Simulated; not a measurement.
# From contact to tunnelling in a linear Pt chain

How fast does the current decay across a gap in a linear Pt chain?

Program: an electronic-structure code. Level of theory: DFT revPBE, plane waves, PAW; relaxation of a chain's period, in the first sound run; inputs show where later runs differ. Results are calculated unless marked as measured.

### 1. The structure

The cell holds 1 atom: 1 Pt. Its edges and angles: a = 7.500 Å, b = 7.500 Å, c = 2.530 Å, α = 90.0°, β = 90.0°, γ = 90.0°. Vacuum lies along a and b. The structure's axis is c.

### 2. Relaxation of atoms and period

Band widths follow the bond lengths, so the chain is relaxed first. The atoms and the third cell vector are free; the box across stays fixed as vacuum. Moments are seeded so that a magnetic state can form if it lies lower. A Fermi-Dirac smearing is set since the result may be a metal. The pressure printed is a third of the stress's trace over the whole box, vacuum included; only the stress along the axis is relaxed.

Contents of input.yaml:

```yaml
crystal:
  lattice:
    - [7.5, 0.0, 0.0]
    - [0.0, 7.5, 0.0]
    - [0.0, 0.0, 2.5296]
  atoms:
    - { symbol: Pt, position: [0.5, 0.5, 0.0], spin: 0.6 }
magnetization:
  spin_polarized: true
kpoints:
  mp_grid: { grid: [1, 1, 32] }
scf:
  occupations: { method: fermi_dirac, width: 0.05 }
hamiltonian:
  xc: revpbe
relax:
  cell: { fix: [a, b, alpha, beta, gamma] }
  max_steps: 60
```

Launch:

```console
dft run input.yaml --threads 4 --pin off --max-ram 8192MiB --backend cpu --events-out ev --progress --plain --runs-dir out
```

Numbers of over 12 decimals in the logs are rounded to 6 here.

The log of the run:

```text
Engine: dft, x86_64-unknown-linux-gnu
Pseudopotentials: kind: paw
Pseudopotential: Pt, paw, valence charge 18, recommended cutoff 420 eV (normal), Pt.paw
Functional definition: revPBE
  parameter kappa = 1.245
  parameter beta = 0.066725
  exchange = pbe_x(kappa = kappa, mu = beta*pi^2/3)
  correlation = pbe_c(beta = beta)
Crystal: 1 atoms, lattice volume = 142.290 Å³
Basis set: ecut = 420 eV, 2777 PW (Γ), exchange–correlation on 108×108×36 points (8 copies of the dense FFT grid, shifted against one another)
Bands: 14, of which v1, the nominal top of the filled ones, is band 9 counted from 1 (8 counted from 0)
Symmetry: 16 space group operations
Space group: P4/mmm (ITA 123), of the structure as read, at distance tolerance 5.2e-5 Å
Magnetic group: BNS 123.339 (UNI 999), of the structure as read, at distance tolerance 5.2e-5 Å
k-points: 17 of 32
Non-local potential: Pt, projectors of the file, l = 0: 3, l = 1: 2, l = 2: 2, l = 3: 1
PAW form: soft (Blöchl's): semilocal exchange-correlation on the pseudo side does not see the compensation charge
PAW frozen core: Pt, regenerated for the run's functional, and the local potential with it (the file was generated under x = pbe(κ = 0.804, μ = 0.219515), c = pbe(β = 0.066725))
PAW one-centre angular grid: Pt, 590 points (default); XC on 64 Gauss nodes
Initial density: superposition of atomic densities (neutral atoms: chi_scale 0, normalization atom)
Starting moments: Σ|m| = 0.6 μB on 1 of 1 site
Initial wavefunctions: pseudopotential atomic-orbital guess
Functional: x = revpbe(κ = 1.245, μ = 0.219515), c = pbe(β = 0.066725)
iter 1 solved again at ethr=2.54e-3 eV; its pass at ethr=3.10e-3 eV (dr2=4.57e-1 eV) is discarded
SCF iter   1: F=—  HF=-12530.116229 eV  |F-HF|=—  |Δ(HF+E_count)|=         —  Δρ=1.16e-2 (↑1.10e-2 ↓1.16e-2)  dr2=4.58e-1  dr2_m=7.00e-3  M=0.566 μB ∫|m|=0.567 μB  β_m=0.30  ethr=2.54e-3  ⟨swp⟩=1.0  Hψ=3049  notcnv=0
Mixer restart at iter 1: flushing history
preconditioner: auto → LDOS  [metal: Δε(μ)=0.101 eV  Ē_g=7.370 eV  σ=0.050 eV  W_gap=0.45  n_scr=20 (ndim 8)  ℏωp=9.8 eV  f_vac=0.709  D(μ)=3.48/eV (n_scr^D=20)]
spin=Collinear: LDOS preconditioning applied to the charge; magnetization (m = ρ↑ − ρ↓) channel mixes plain (no charge-response kernel on spin).
SCF iter   2: F=—  HF=-12530.167495 eV  |F-HF|=—  |Δ(HF+E_count)|=   5.13e-2  Δρ=7.45e-3 (↑6.73e-3 ↓7.45e-3)  dr2=1.47e-1  dr2_m=4.91e-3  M=0.542 μB ∫|m|=0.543 μB  β_m=0.51  ethr=2.54e-3  ⟨swp⟩=2.0  Hψ=631  notcnv=0
SCF iter   3: F=—  HF=-12530.303519 eV  |F-HF|=—  |Δ(HF+E_count)|=         —  Δρ=4.92e-3 (↑4.42e-3 ↓4.92e-3)  dr2=7.66e-3  dr2_m=2.28e-2  M=0.291 μB ∫|m|=0.291 μB  β_m=0.51  ethr=8.18e-4  ⟨swp⟩=2.4  Hψ=1006  notcnv=0
Mixer restart at iter 3: flushing history
SCF iter   4: F=—  HF=-12530.316990 eV  |F-HF|=—  |Δ(HF+E_count)|=   1.35e-2  Δρ=3.42e-3 (↑3.42e-3 ↓3.20e-3)  dr2=2.00e-3  dr2_m=1.26e-2  M=0.229 μB ∫|m|=0.229 μB  β_m=0.72  ethr=4.26e-5  ⟨swp⟩=2.8  Hψ=968  notcnv=0  defer=9
SCF iter   5: F=—  HF=-12530.326172 eV  |F-HF|=—  |Δ(HF+E_count)|=   9.18e-3  Δρ=1.07e-3 (↑6.50e-4 ↓1.07e-3)  dr2=7.01e-4  dr2_m=7.61e-4  M=0.103 μB ∫|m|=0.103 μB  β_m=0.76  ethr=1.11e-5  ⟨swp⟩=2.0  Hψ=950  notcnv=0  defer=10
SCF iter   6: F=—  HF=-12530.326245 eV  |F-HF|=—  |Δ(HF+E_count)|=   7.34e-5  Δρ=5.67e-4 (↑3.95e-4 ↓5.67e-4)  dr2=2.99e-5  dr2_m=2.85e-4  M=0.064 μB ∫|m|=0.064 μB  β_m=0.88  ethr=3.89e-6  ⟨swp⟩=2.0  Hψ=840  notcnv=0  defer=10
SCF iter   7: F=—  HF=-12530.326602 eV  |F-HF|=—  |Δ(HF+E_count)|=   3.57e-4  Δρ=1.72e-4 (↑1.27e-4 ↓1.72e-4)  dr2=1.81e-5  dr2_m=2.29e-5  M=0.020 μB ∫|m|=0.020 μB  β_m=0.90  ethr=1.66e-7  ⟨swp⟩=2.0  Hψ=916  notcnv=0  defer=10
SCF iter   8: F=—  HF=-12530.326580 eV  |F-HF|=—  |Δ(HF+E_count)|=   2.17e-5  Δρ=4.83e-5 (↑3.74e-5 ↓4.83e-5)  dr2=1.15e-6  dr2_m=1.83e-6  M=0.007 μB ∫|m|=0.007 μB  β_m=0.95  ethr=1.01e-7  ⟨swp⟩=2.0  Hψ=824  notcnv=0  defer=10
SCF iter   9: F=—  HF=-12530.326588 eV  |F-HF|=—  |Δ(HF+E_count)|=   7.97e-6  Δρ=1.73e-5 (↑1.17e-5 ↓1.73e-5)  dr2=1.85e-7  dr2_m=1.81e-7  M=0.002 μB ∫|m|=0.002 μB  β_m=0.96  ethr=6.40e-9  ⟨swp⟩=2.5  Hψ=973  notcnv=0  defer=10
SCF iter  10: F=—  HF=-12530.326588 eV  |F-HF|=—  |Δ(HF+E_count)|=   3.46e-7  Δρ=3.68e-6 (↑3.68e-6 ↓1.90e-6)  dr2=8.23e-9  dr2_m=8.25e-9  M=0.000 μB ∫|m|=0.000 μB  β_m=0.98  ethr=1.03e-9  ⟨swp⟩=2.0  Hψ=755  notcnv=0  defer=10
SCF iter  11: F=—  HF=-12530.326588 eV  |F-HF|=—  |Δ(HF+E_count)|=   7.87e-9  Δρ=3.60e-7 (↑3.45e-7 ↓3.60e-7)  dr2=4.35e-10  dr2_m=1.20e-10  M=0.000 μB ∫|m|=0.000 μB  β_m=0.99  ethr=4.57e-11  ⟨swp⟩=2.1  Hψ=793  notcnv=0  defer=10
SCF iter  12: F=-12530.326588 eV  HF=-12530.326588 eV  |F-HF|=1.09e-11  |Δ(HF+E_count)|=  2.26e-10  Δρ=7.91e-8 (↑7.91e-8 ↓5.75e-8)  dr2=4.61e-12  dr2_m=3.90e-12  M=0.000 μB ∫|m|=0.000 μB  ethr=2.42e-12  ⟨swp⟩=1.0  Hψ=1302  notcnv=0
WARN: the starting moments were not kept: the SCF closed with an absolute magnetisation of 7.9e-6 μB, where they sum to 0.6 μB in size (1 site). That is at most 0.1 of that sum. Measured as dr2_m measures the in/out step, that magnetisation stands 2.2e-11 eV from none, at or under the dr2_threshold of 1.0e-7 eV: it is no larger than a step whose dr2_m would equal this threshold. The system may hold no moment; this SC [...]
SCF 1 converged in 12 iterations: F = -12530.326588 eV  dr2 = 4.61e-12
  greatest PAW one-centre occupation: 1.000 electrons in one spin orbital (limit 2), on the Pt atom at site 0 (counted from 0), in its partial waves of l = 0
relax step   1: F+E_penalty+E_count = -12530.32658823 eV  Δ(F+E_penalty+E_count) = +0.000e0 eV  max|allowed force component| = 0.000e0 eV/Å  Δτ_max = 0.0000 Å  P = -1.757 GPa  Ω = 142.290 Å³  fix = [a, b, alpha, beta, gamma]  reactions: a -0.101, b -0.101 GPa  (12 SCF iters, dr2 threshold 1.00e-7 eV, accepted)
Crystal: 1 atoms, lattice volume = 135.353 Å³
Basis set: ecut = 420 eV, 2625 PW (Γ), exchange–correlation on 108×108×36 points (8 copies of the dense FFT grid, shifted against one another)
Initial density: handed on by an earlier stage of this run
Starting moments: Σ|m| = 0.6 μB on 1 of 1 site; this step starts from the density that it was given
Initial wavefunctions: those handed on with the density
iter 1 solved again at ethr=2.75e-5 eV; its pass at ethr=3.10e-3 eV (dr2=4.94e-3 eV) is discarded
SCF iter   1: F=—  HF=-12530.487740 eV  |F-HF|=—  |Δ(HF+E_count)|=         —  Δρ=1.54e-3 (↑1.54e-3 ↓1.14e-3)  dr2=4.83e-3  dr2_m=1.08e-4  M=0.022 μB ∫|m|=0.022 μB  β_m=0.65  ethr=2.75e-5  ⟨swp⟩=1.7  Hψ=3394  notcnv=0
[...]
iter 6 did not close the SCF: its close was put off for a magnetic moment that had not settled (scf_convergence_deferred on its scf_iter line)
SCF iter   6: F=-12530.494715 eV  HF=-12530.494715 eV  |F-HF|=1.33e-8  |Δ(HF+E_count)|=   7.22e-8  Δρ=1.26e-6 (↑1.02e-6 ↓1.26e-6)  dr2=9.95e-10  dr2_m=1.16e-9  M=0.000 μB ∫|m|=0.000 μB  β_m=0.92  ethr=5.56e-10  ⟨swp⟩=2.1  Hψ=1711  notcnv=0
SCF iter   7: F=-12530.494715 eV  HF=-12530.494715 eV  |F-HF|=2.20e-10  |Δ(HF+E_count)|=   1.48e-8  Δρ=1.84e-7 (↑1.84e-7 ↓1.53e-7)  dr2=2.94e-11  dr2_m=1.64e-11  M=0.000 μB ∫|m|=0.000 μB  ethr=5.53e-12  ⟨swp⟩=1.1  Hψ=1300  notcnv=0
the starting moments were not kept: the SCF closed with an absolute magnetisation of 7.1e-6 μB, where they sum to 0.6 μB in size (1 site). That is at most 0.1 of that sum. Measured as dr2_m measures the in/out step, that magnetisation stands 2.1e-11 eV from none, at or under the dr2_threshold of 1.0e-7 eV: it is no larger than a step whose dr2_m would equal this threshold.
SCF 3 converged in 7 iterations: F = -12530.494715 eV  dr2 = 2.94e-11
relax step   3: F+E_penalty+E_count = -12530.49471533 eV  Δ(F+E_penalty+E_count) = -8.897e-3 eV  max|allowed force component| = 0.000e0 eV/Å  Δτ_max = 0.0000 Å  P = +0.380 GPa  Ω = 131.425 Å³  energy of the carried Pulay correction = +1.362e-3 eV  fix = [a, b, alpha, beta, gamma]  reactions: a -0.102, b -0.102 GPa  (7 SCF iters, dr2 threshold 1.00e-7 eV, accepted)
[...]
relax step   4: F+E_penalty+E_count = -12530.50052607 eV  Δ(F+E_penalty+E_count) = -5.811e-3 eV  max|allowed force component| = 0.000e0 eV/Å  Δτ_max = 0.0000 Å  P = -0.117 GPa  Ω = 133.087 Å³  energy of the carried Pulay correction = +1.153e-3 eV  fix = [a, b, alpha, beta, gamma]  reactions: a -0.103, b -0.103 GPa  (7 SCF iters, dr2 threshold 1.00e-7 eV, accepted)
[...]
relax step   5: F+E_penalty+E_count = -12530.50062570 eV  Δ(F+E_penalty+E_count) = -9.963e-5 eV  max|allowed force component| = 0.000e0 eV/Å  Δτ_max = 0.0000 Å  P = -0.070 GPa  Ω = 132.919 Å³  energy of the carried Pulay correction = +1.174e-3 eV  fix = [a, b, alpha, beta, gamma]  reactions: a -0.102, b -0.102 GPa  (5 SCF iters, dr2 threshold 5.24e-8 eV, accepted)
Basis set: ecut = 420 eV, 2583 PW (Γ), exchange–correlation on 108×108×32 points (8 copies of the dense FFT grid, shifted against one another)
Initial wavefunctions: pseudopotential atomic-orbital guess (no wavefunctions were taken with the density)
iter 1 solved again at ethr=5.07e-7 eV; its pass at ethr=3.10e-3 eV (dr2=9.13e-5 eV) is discarded
SCF iter   1: F=—  HF=-12530.499321 eV  |F-HF|=—  |Δ(HF+E_count)|=         —  Δρ=7.71e-5 (↑7.71e-5 ↓7.71e-5)  dr2=6.18e-6  dr2_m=2.23e-11  M=0.000 μB ∫|m|=0.000 μB  β_m=0.65  ethr=5.07e-7  ⟨swp⟩=3.0  Hψ=3802  notcnv=0
preconditioner: auto → LDOS  [metal: Δε(μ)=0.087 eV  Ē_g=8.182 eV  σ=0.050 eV  W_gap=0.39  n_scr=8 (ndim 8)  ℏωp=10.2 eV  f_vac=0.713  D(μ)=1.58/eV (n_scr^D=8)]
spin=Collinear: LDOS preconditioning applied to the charge; magnetization (m = ρ↑ − ρ↓) channel mixes plain (no charge-response kernel on spin).
SCF iter   2: F=—  HF=-12530.499325 eV  |F-HF|=—  |Δ(HF+E_count)|=   4.33e-6  Δρ=2.49e-5 (↑2.49e-5 ↓2.49e-5)  dr2=4.62e-7  dr2_m=6.79e-12  M=0.000 μB ∫|m|=0.000 μB  β_m=0.57  ethr=3.43e-8  ⟨swp⟩=2.4  Hψ=826  notcnv=0
SCF iter   3: F=—  HF=-12530.499326 eV  |F-HF|=—  |Δ(HF+E_count)|=   4.60e-7  Δρ=6.47e-6 (↑6.46e-6 ↓6.47e-6)  dr2=4.19e-8  dr2_m=1.65e-12  M=0.000 μB ∫|m|=0.000 μB  β_m=0.70  ethr=2.56e-9  ⟨swp⟩=2.2  Hψ=652  notcnv=0
SCF iter   4: F=—  HF=-12530.499326 eV  |F-HF|=—  |Δ(HF+E_count)|=   2.75e-7  Δρ=1.08e-6 (↑1.08e-6 ↓1.08e-6)  dr2=2.05e-9  dr2_m=2.37e-13  M=0.000 μB ∫|m|=0.000 μB  β_m=0.72  ethr=2.33e-10  ⟨swp⟩=2.0  Hψ=776  notcnv=0
SCF iter   5: F=—  HF=-12530.499326 eV  |F-HF|=—  |Δ(HF+E_count)|=   1.52e-8  Δρ=2.51e-7 (↑2.51e-7 ↓2.45e-7)  dr2=1.83e-10  dr2_m=4.65e-14  M=0.000 μB ∫|m|=0.000 μB  β_m=0.64  ethr=1.14e-11  ⟨swp⟩=2.2  Hψ=714  notcnv=0
SCF iter   6: F=—  HF=-12530.499326 eV  |F-HF|=—  |Δ(HF+E_count)|=   5.18e-8  Δρ=5.22e-8 (↑5.22e-8 ↓5.01e-8)  dr2=4.35e-12  dr2_m=9.75e-15  M=0.000 μB ∫|m|=0.000 μB  β_m=0.73  ethr=1.02e-12  ⟨swp⟩=2.2  Hψ=756  notcnv=0
SCF iter   7: F=-12530.499326 eV  HF=-12530.499326 eV  |F-HF|=1.82e-12  |Δ(HF+E_count)|=    0.00e0  Δρ=1.06e-8 (↑9.66e-9 ↓1.06e-8)  dr2=2.62e-13  dr2_m=6.11e-16  M=0.000 μB ∫|m|=0.000 μB  ethr=1.00e-12  ⟨swp⟩=4.0  Hψ=1872  notcnv=0
the starting moments were not kept: the SCF closed with an absolute magnetisation of 4.6e-8 μB, where they sum to 0.6 μB in size (1 site). That is at most 0.1 of that sum. Measured as dr2_m measures the in/out step, that magnetisation stands 9.3e-16 eV from none, at or under the dr2_threshold of 1.0e-11 eV: it is no larger than a step whose dr2_m would equal this threshold.
SCF 6 converged in 7 iterations: F = -12530.499326 eV  dr2 = 2.62e-13
relax step   6: F+E_penalty+E_count = -12530.49932602 eV  Δ(F+E_penalty+E_count) = +1.300e-3 eV  max|allowed force component| = 0.000e0 eV/Å  Δτ_max = 0.0000 Å  P = -0.069 GPa  Ω = 132.919 Å³  fix = [a, b, alpha, beta, gamma]  reactions: a -0.101, b -0.101 GPa  stress off target by 4.17e-3 GPa on what of the cell is left free  SCF on the basis re-selected at this cell (its energy is not comparable with the rows above)  (7 SCF iters)
basis re-selected at this cell: Δ(F+E_penalty+E_count) = +1.300e-3 eV, ΔP = +0.001 GPa vs the last step (what re-selecting the basis moved, of the pressure what is left beyond the Pulay correction that the steps carried, after the strain that the cell walked since its last selection, with what the two solves' SCF thresholds leave and, on support functions, any second-order correction that the steps lacked; it is no measure of the basis error at this ecutwfc). The dense FFT grid was sized anew with the basis: this SCF ran on 54×54×16 points, the steps before it on 54×54×18, so part of this shift can come from that change (see relax.cell in the input reference). [rest of the remark cut]
SCF converged after 7 iterations
Magnetization: 0.0000 μB (9.0000 up, 9.0000 down)
Absolute magnetization: 0.0000 μB (∫|ρ↑−ρ↓|, with the PAW one-centre terms)
Spin contamination: 0.0000 ħ² per cell (⟨S²⟩ above its minimum at these occupations)
Per-site moments (μB) at R_I (Å): [(3.3490336705955684e-8, 0.974736)]
Free energy (F): -12530.499326 eV
Harris-Foulkes:  -12530.499326 eV  (|F-HF|=1.82e-12)
Internal energy: -12530.486659 eV  (E = F + TS)
E sigma→0 (E₀):  -12530.492993 eV
Entropy (-TS):   -0.012667 eV (-12.667 meV/atom)
Fermi energy:    -2.735796 eV
--- Per-component energies (eV) ---
  E_band       = -573.917375
  E_kinetic    = 636.585558
  E_local      = -5393.469891  (includes V_loc(G=0)·N_el)
  E_nonlocal   = 201.297823
  E_hartree    = 2285.564399
  E_xc         = -259.457011
  E_vxc        = -298.819730  (∫ρ·V_xc dr)
  E_paw        = -9464.948438  (= ΣΔE_a)
  E_vpaw       = -290.640114  (= ΣTr[D̂ρ^β])
  E_aug_tail   = 0.000202  (compensation charges beyond the density's cutoff)
  E_ewald      = -536.032288
  E_core_change = -0.027013  (= ΣΔE_core)
  E_smearing   = -0.012667  (= −TS)
  E_closure    = -0.000000  (closes the sum)
  Σ components = -12530.499326   (vs F -12530.499326, Δ=0.00e0)
--- Forces (eV/Å), atoms counted from 1 ---
  atom   1  Pt     0.00000000    -0.00000000     0.00000000
  max |Σ_I F_I| component: 2.52e-29 eV/Å
--- Stress (GPa, compression-positive) ---
       -0.101121       0.000000       0.000000
        0.000000      -0.101121       0.000000
        0.000000       0.000000      -0.004168
  P = ⅓ Tr σ = -0.0688 GPa (-0.688 kbar)
--- Relaxed structure (5 steps of the walk, 5 accepted, 1 SCFs on fresh bases) ---
  F+E_penalty+E_count = -12530.49932602 eV   max|allowed force component| = 0.000e0 eV/Å   (the final SCF, on the basis selected at the relaxed cell)
  cell:  # Å, volume = 132.9186 Å³
    - [7.5, 0.0, 0.0]
    - [0.0, 7.5, 0.0]
    - [0.0, 0.0, 2.362997]
  atoms:
    - { symbol: Pt, position: [0.5, 0.5, 0.0] }
```

It took 21 s on 4 threads of AMD EPYC 7571, shared host; peak memory 0.49 GiB.

Relaxation path:

```tsv
step	energy less that of the first step (eV)	largest force component (eV/Å)	pressure (GPa)	volume (Å³)
1	0.0000	0.0000	-1.76	142.29
2	-0.1592	0.0000	-0.68	135.35
3	-0.1681	0.0000	0.38	131.43
4	-0.1739	0.0000	-0.12	133.09
5	-0.1740	0.0000	-0.07	132.92
6*	-0.1727	0.0000	-0.07	132.92
```

Relaxation steps marked * repeat the geometry before them on a plane-wave basis chosen anew for their cell, so energy and pressure can jump there.

```tsv
cell as run	before	after	change
c (Å)	2.530	2.363	-6.6 %
```

Final coordinates:

```
Pt
1.0
     7.50000    0.00000    0.00000
     0.00000    7.50000    0.00000
     0.00000    0.00000    2.36300
Pt
1
Direct
  0.50000 0.50000 0.00000
```

Numbers from this step:

- energy at zero smearing: -12530.4930 eV
- cell length along the wire: 2.363 Å

The cell's length comes to 2.363 Å with no moment.

### 3. The wire at its relaxed period

This step: DFT revPBE, plane waves, PAW; channels and complex bands of a perfect chain.

At the relaxed period the Bloch states of the perfect chain are found at each energy: those that move forward count the open channels, and those that decay describe how a disturbance dies away inside the wire itself. An energy step of 0.035 eV is under the 0.039 eV that the program asks for its thermal average at 300 K.

input.yaml, the sections that differ from step 2:

```yaml
crystal:
  lattice:
    - [7.5, 0.0, 0.0]
    - [0.0, 7.5, 0.0]
    - [0.0, 0.0, 2.3629970847]
  atoms:
    - { symbol: Pt, position: [0.5, 0.5, 0.0] }
kpoints:
  mp_grid: { grid: [1, 1, 34] }
output:
  transmission:
    e_range: [-2, 2]
    de: 0.035
    kmesh: [1, 1]
    reduced_basis: true
    leads: [[0, 0]]
# scf, hamiltonian: as in step 2
# magnetization: removed
# relax: removed
```

The log of the run:

```text
[...]
Crystal: 1 atoms, lattice volume = 132.919 Å³
Basis set: ecut = 420 eV, 2583 PW (Γ)
Bands: 13, of which v1, the nominal top of the filled ones, is band 9 counted from 1 (8 counted from 0)
Symmetry: 16 space group operations
[...]
k-points: 18 of 34
[...]
SCF iter   1: F=—  HF=-12530.496508 eV  |F-HF|=—  |Δ(HF+E_count)|=         —  Δρ=5.86e-3  dr2=3.85e-2  ethr=1.77e-3  ⟨swp⟩=5.8  Hψ=1335  notcnv=0
[...]
SCF iter   7: F=-12530.499064 eV  HF=-12530.499064 eV  |F-HF|=1.07e-9  |Δ(HF+E_count)|=   1.42e-7  Δρ=1.14e-6  dr2=6.52e-10  ethr=5.56e-10  ⟨swp⟩=5.2  Hψ=823  notcnv=0
SCF 1 converged in 7 iterations: F = -12530.499064 eV  dr2 = 6.52e-10
[...]
transmission: 3 of 18 steps passed
transmission: 6 of 18 steps passed
[...]
transmission: 18 of 18 steps passed
SCF converged after 7 iterations
Free energy (F): -12530.499064 eV
[...]
Internal energy: -12530.487001 eV  (E = F + TS)
E sigma→0 (E₀):  -12530.493032 eV
Entropy (-TS):   -0.012063 eV (-12.063 meV/atom)
Fermi energy:    -2.721920 eV
[...]
--- Band table (eV; the first three rows and the last of 18) ---
  k-point 0: bands = [... 5 lower, -4.4646, -4.3118, -4.3073, -1.8708, -1.8708, 0.9090, 0.9090, 2.7096]
  k-point 1: bands = [... 5 lower, -4.4481, -4.3033, -4.2988, -1.9639, -1.9639, 0.9852, 0.9852, 2.7320]
  k-point 2: bands = [... 5 lower, -4.3987, -4.2781, -4.2737, -2.2157, -2.2157, 1.1890, 1.1890, 2.7994]
  k-point 17: bands = [... 5 lower, -6.8127, -3.2084, -3.2076, -2.4125, 2.4075, 6.4287, 7.6709, 7.6709]
--- Transmission ---
  basis      : 497 plane waves across, 3 finite elements along
  points     : 1, standing for a mesh of 1 x 1
  filling    : by the input's occupations and mesh, since the crystals that have channels conduct as metals do. If one of these is a semiconductor, that mesh has misplaced its level
  energies   : 115 from -2.000000 to 1.990000 eV about the Fermi level, 0.035000 eV apart; the leads are filled to 0.000000 eV, and channels, transmission and decay are at -0.005000 eV
  crystal 0  : Pt1, at the sites [0, 0], period 2.3630 Å: whole cells are its period
    offset         : up to 0.0000 Å between an atom of the period and one for which it stands
    filled         : 13.7 meV over the level at which it is neutral
    channels       : 4.000000e0 a spin
    conductance    : 5.5097e14 S/m² at 300 K; may be off by some 0.0 % by where its bands' edges are placed, 0.0 % from the distance to neutral
```

The job ended after 19 s (4 threads; peak memory 0.49 GiB).

Numbers from this step:

```
channels at the energy nearest the Fermi level, one spin : 4
conductance of the lead as this run defines it           : 4.000 G₀
band gap                                                 : 0 eV
```

Table of open channels of the lead, one spin by energy, zero at the Fermi level:

```tsv
energy (eV)	open channels of the lead, one spin
-2.000	3
-1.790	3
-1.615	4
-1.405	6
-1.195	6
-0.985	6
-0.810	6
-0.600	6
-0.390	4
-0.215	4
-0.005	4
0.205	4
0.415	3
0.590	3
0.800	3
1.010	1
1.185	1
1.395	1
1.605	1
1.815	1
```

The slowest values at each energy, most degenerate partners merged, listed up to 1.5 1/Å. Im kz of the slowest decaying states against energy, zero at the Fermi level:

```tsv
energy (eV)	decay 1 (Å⁻¹)	decay 2 (Å⁻¹)	decay 3 (Å⁻¹)	decay 4 (Å⁻¹)
-2.000	0.307	0.521	0.524	1.42
-1.790	0.132	0.371	0.376	1.40
-1.615	0.134	0.146	1.38	1.39
-1.405	1.36	1.37	-	-
-1.195	1.34	1.35	1.49	-
-0.985	1.32	1.33	1.47	-
-0.810	1.30	1.31	1.46	-
-0.600	1.28	1.29	1.44	-
-0.390	0.232	0.233	1.25	1.27
-0.215	0.379	0.379	1.24	1.25
-0.005	0.488	0.489	1.21	1.23
0.205	0.568	0.568	1.19	1.21
0.415	0.141	0.631	0.631	1.17
0.590	0.228	0.675	0.675	1.15
0.800	0.298	0.719	0.719	1.12
1.010	0.0981	0.351	0.758	0.758
1.185	0.138	0.388	0.786	0.786
1.395	0.169	0.425	0.816	0.816
1.605	0.191	0.457	0.843	1.02
1.815	0.205	0.485	0.866	0.866
```

By hand: the program gives 5.5097 × 10^14 S/m² over the cell's cross-section of 56.25 Å² = 5.625 × 10^-19 m², so one cell conducts 3.099 × 10^-4 S. Divided by G0 = 2e²/h = 7.748 × 10^-5 S this is 4.00 G0, a resistance of 3.23 kΩ.

At the computed energy nearest the Fermi level there are 4 channels a spin, and the thermal average gives 4.00 G₀.

(Part 1 of 4 ends here.)

[Logs are printed without paths, hosts, clocks, repeated set-up lines and the standing remarks that a program may print on its own settings, such as how far it seeks lower states.]

[Hosts, paths, dates, database ids (printed as entryN), source tags and the programs' standing remarks are cut or masked in the printed files.]
